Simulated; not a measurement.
## Ca2ZnSbN (built on the sites of a database entry of Ca2ZnN2): relaxing the cell for a phonon run

Task: relax Ca2ZnSbN (built on the sites of a database entry of Ca2ZnN2) tightly.

Program: an electronic-structure code. Level of theory: DFT PBEsol, scalar-relativistic, plane waves, PAW. Results are calculated unless marked as measured.

This is a report of a sequence of runs, with most program output left out.

The structure was built from a prototype and need not be the compound's stable phase.

### 1. Starting point

It takes space group I4mm (No. 107, tetragonal). The conventional cell has a = 3.739 Å, b = 3.739 Å, c = 13.209 Å, α = 90.00°, β = 90.00°, γ = 90.00°. Nearest to Ca lie 1 N at 2.52 Å. Nearest to Ca lie 1 Sb at 2.52 Å and 4 N at 2.66 Å. Nearest to Zn lie 1 N at 1.92 Å and 1 Sb at 1.92 Å. Nearest to N lie 1 Zn at 1.92 Å and 5 Ca at 2.52 to 2.66 Å. Nearest to Sb lie 1 Zn at 1.92 Å. Farther neighbours and most contacts between anions are not listed.

As a file:

```
Ca Zn N Sb
1.0
    -1.86974    1.86974    6.60465
     1.86974   -1.86974    6.60465
     1.86974    1.86974   -6.60465
Ca Zn N Sb
2 1 1 1
Cartesian
  0.0000 0.0000 4.4383
  0.0000 0.0000 8.7710
  0.0000 0.0000 0.0000
  0.0000 0.0000 1.9220
  0.0000 0.0000 11.2873
```

### 2. Probe on a coarse mesh

First a cheap look: the gap decides the mesh and the occupations, the pressure tells how far the cell has to move.

Input file input.yaml:

```yaml
crystal:
  lattice:
    - [-1.86974, 1.86974, 6.60465]
    - [1.86974, -1.86974, 6.60465]
    - [1.86974, 1.86974, -6.60465]
  atoms:
    - { symbol: Ca, position: [0.336, 0.336, 0.0] }
    - { symbol: Ca, position: [0.664, 0.664, 0.0] }
    - { symbol: Zn, position: [0.0, 0.0, 0.0] }
    - { symbol: "N", position: [0.1455, 0.1455, 0.0] }
    - { symbol: Sb, position: [0.8545, 0.8545, 0.0] }
kpoints:
  mp_grid: { grid: [6, 6, 6] }
hamiltonian:
  xc: pbesol
scf:
  occupations: { method: gaussian, width: 0.1 }
output:
  forces: true
  stress: true
  eigenvalues: true
```

Started as:

```
$ dft run input.yaml --threads 8 --pin off --max-ram 14336MiB --backend cpu --events-out ev --progress --plain --runs-dir out
```

The job ended after 1.5 s (8 threads of Arm Neoverse V1, shared host; peak memory 0.46 GiB).

Numbers from this step:

- pressure: 33.46 GPa
- volume per atom: 18.47 Å³
- gap on the k-mesh: 0 eV

The coarse mesh shows no gap and a pressure of 33.5 GPa.

### 3. Coarse relaxation

A rough relaxation comes first, because large forces or stress need no tight tolerances yet.

input.yaml, as its differences from that of step 2:

```diff
@@ -12,3 +12,3 @@
 kpoints:
-  mp_grid: { grid: [6, 6, 6] }
+  mp_grid: { grid: [8, 8, 8] }
 hamiltonian:
@@ -21 +21,6 @@
   eigenvalues: true
+relax:
+  adjacent_minimum: "off"
+  f_tol: 0.05
+  max_steps: 80
+  cell: { stress_tol: 0.5 }
```

Run time: 36 s. Hardware: 8 threads; peak memory 0.68 GiB; 4.5 min of CPU time.

Step by step:

| step | energy less that of the first step (eV) | largest force component (eV/Å) | pressure (GPa) | volume (Å³) |
| --- | --- | --- | --- | --- |
| 1 | 0.0000 | 15.9267 | 33.44 | 92.36 |
| 2 | -3.4855 | 3.2181 | 14.49 | 99.32 |
| 3 | -4.6519 | 1.1134 | 4.49 | 112.87 |
| 4 | -4.8403 | 0.8278 | 1.96 | 118.27 |
| 5 | -4.8826 | 0.4680 | 0.72 | 119.57 |
| 6 | -4.8899 | 0.2093 | 0.29 | 120.52 |
| 7 | -4.8918 | 0.0283 | -0.02 | 120.96 |
| 8* | -4.9619 | 0.0307 | 0.70 | 120.96 |
| 9 | -4.9652 | 0.0213 | 0.04 | 122.97 |
| 10* | -4.9665 | 0.0214 | 0.03 | 122.97 |

Relaxation steps marked * repeat the geometry before them on a plane-wave basis chosen anew for their cell, so energy and pressure can jump there.

The run keeps the 8 symmetry operations that it works with, so distortions that break them were not tested.

| conventional cell, symmetrised | before | after | change |
| --- | --- | --- | --- |
| a (Å) | 3.739 | 4.111 | +9.9 % |
| b (Å) | 3.739 | 4.111 | +9.9 % |
| c (Å) | 13.209 | 14.554 | +10.2 % |
| volume (Å³/atom) | 18.47 | 24.59 | +33.1 % |

The atoms that moved most (Å, as changes of fractional coordinates times the final cell):

| atom | dx | dy | dz | length |
| --- | --- | --- | --- | --- |
| Zn3 | 0.000 | 0.000 | 0.407 | 0.407 |
| Ca1 | 0.000 | 0.000 | -0.406 | 0.406 |
| Ca2 | 0.000 | 0.000 | -0.192 | 0.192 |
| Sb5 | 0.000 | 0.000 | 0.096 | 0.096 |
| N4 | 0.000 | 0.000 | 0.095 | 0.095 |

The relaxed structure:

```
Ca Zn N Sb
1.0
    -2.05542    2.05542    7.27679
     2.05542   -2.05542    7.27679
     2.05542    2.05542   -7.27679
Ca Zn N Sb
2 1 1 1
Direct
  0.30808 0.30808 0.00000
  0.65081 0.65081 0.00000
  0.02797 0.02797 0.00000
  0.15201 0.15201 0.00000
  0.86112 0.86112 0.00000
```

This step gave:

| Property | Result |
| --- | --- |
| pressure | 0.03470 GPa |
| volume per atom | 24.59 Å³ |

In this step the volume went from 18.47 to 24.59 Å³/atom.

### 4. Bringing the structure to rest

The cell and atoms are relaxed, since residual forces and stress would shift the frequencies.

Input file input.yaml:

```yaml
crystal:
  lattice:
    - [-2.0554243793, 2.0554243793, 7.2767894206]
    - [2.0554243793, -2.0554243793, 7.2767894206]
    - [2.0554243793, 2.0554243793, -7.2767894206]
  atoms:
    - { symbol: Ca, position: [0.3080806631, 0.3080806631, 0.0] }
    - { symbol: Ca, position: [0.6508092393, 0.6508092393, 0.0] }
    - { symbol: Zn, position: [0.0279745498, 0.0279745498, 0.0] }
    - { symbol: "N", position: [0.1520131505, 0.1520131505, 0.0] }
    - { symbol: Sb, position: [0.8611223972, 0.8611223972, 0.0] }
kpoints:
  mp_grid: { grid: [12, 12, 12] }
hamiltonian:
  xc: pbesol
scf:
  occupations: { method: gaussian, width: 0.1 }
output:
  forces: true
  stress: true
  eigenvalues: true
relax:
  adjacent_minimum: "off"
  f_tol: 0.005
  max_steps: 80
  cell: { stress_tol: 0.05 }
```

The job ended after 53 s (8 threads; peak memory 0.92 GiB; 6.8 min of CPU time).

The steps of the relaxation:

| step | energy less that of the first step (eV) | largest force component (eV/Å) | pressure (GPa) | volume (Å³) |
| --- | --- | --- | --- | --- |
| 1 | 0.0000 | 0.0285 | 0.06 | 122.97 |
| 2 | 0.0001 | 0.0222 | -0.04 | 123.44 |
| 3 | 0.0000 | 0.0170 | -0.02 | 123.32 |
| 4 | 0.0000 | 0.0022 | 0.00 | 123.30 |
| 5* | -0.0002 | 0.0022 | 0.00 | 123.30 |

Relaxation steps marked * repeat the geometry before them on a plane-wave basis chosen anew for their cell, so energy and pressure can jump there.

Forces are held to the 8 operations that the run works with; a distortion that breaks them can't arise in this run.

| conventional cell, symmetrised | before | after | change |
| --- | --- | --- | --- |
| a (Å) | 4.111 | 4.118 | +0.2 % |
| b (Å) | 4.111 | 4.118 | +0.2 % |
| c (Å) | 14.554 | 14.543 | -0.1 % |
| volume (Å³/atom) | 24.59 | 24.66 | +0.3 % |

Final coordinates:

```xyz
5
Lattice="-2.0589 2.0589 7.2715 2.0589 -2.0589 7.2715 2.0589 2.0589 -7.2715" Properties=species:S:1:pos:R:3 pbc="T T T"
Ca    0.0000    0.0000    4.4822
Ca    0.0000    0.0000    9.4671
Zn    0.0000    0.0000    0.4062
N     0.0000    0.0000    2.2100
Sb    0.0000    0.0000   12.5205
```

Numbers from this step:

| Quantity | Value |
| --- | --- |
| pressure | -6.46e-6 GPa |
| volume per atom | 24.66 Å³ |

In this step the volume went from 24.59 to 24.66 Å³/atom.

### 5. Tight relaxation

Phonons need a cell at rest on their own settings, so the relaxation is repeated with tight tolerances on forces and stress, using the mesh and the filling of the phonon run that follows.

Input file input.yaml:

```yaml
crystal:
  lattice:
    - [-2.0589298531, 2.0589298531, 7.2714822086]
    - [2.0589298531, -2.0589298531, 7.2714822086]
    - [2.0589298531, 2.0589298531, -7.2714822086]
  atoms:
    - { symbol: Ca, position: [0.3082016992, 0.3082016992, 0.0] }
    - { symbol: Ca, position: [0.6509723844, 0.6509723844, 0.0] }
    - { symbol: Zn, position: [0.0279306511, 0.0279306511, 0.0] }
    - { symbol: "N", position: [0.1519653507, 0.1519653507, 0.0] }
    - { symbol: Sb, position: [0.8609299146, 0.8609299146, 0.0] }
kpoints:
  mp_grid: { grid: [12, 12, 12] }
hamiltonian:
  xc: pbesol
scf:
  occupations: { method: methfessel_paxton, width: 0.2 }
output:
  forces: true
  stress: true
  eigenvalues: true
relax:
  adjacent_minimum: "off"
  f_tol: 0.001
  max_steps: 60
  cell: { stress_tol: 0.01 }
```

The job ended after 54 s (8 threads; peak memory 0.92 GiB; 7 min of CPU time).

Little changed from the start: no atom moved by 0.005 Å and no cell edge by 0.1 %.

Numbers from this step:

```yaml
pressure: -0.001731 GPa
volume_per_atom: 24.67 Å³
```

The largest force component left is 0.88 meV/Å and the pressure is -0.002 GPa, within the tolerances set. The cell now holds 24.67 Å³/atom.

### 6. Summary of results

```
space group after relaxation (within 0.01 Å) : I4mm
lattice constant a                           : 4.119 Å
lattice constant b                           : 4.119 Å
lattice constant c                           : 14.540 Å
volume per atom                              : 24.7 Å³
```

**Reading.** The largest force component left is 0.88 meV/Å and the pressure is -0.002 GPa, within the tolerances set. The cell now holds 24.67 Å³/atom. The relaxation keeps the symmetry of its start, so it says nothing on stability against lower symmetry. Spin-orbit coupling is left out, which can matter for the heavy elements here. The starting cell was built on a prototype and not taken from a measurement, so the phase need not exist.

[Logs are printed without paths, hosts, clocks, repeated set-up lines and the standing remarks that a program may print on its own settings, such as how far it seeks lower states.]

[Hosts, paths, dates, database ids (printed as entryN), source tags and the programs' standing remarks are cut or masked in the printed files.]
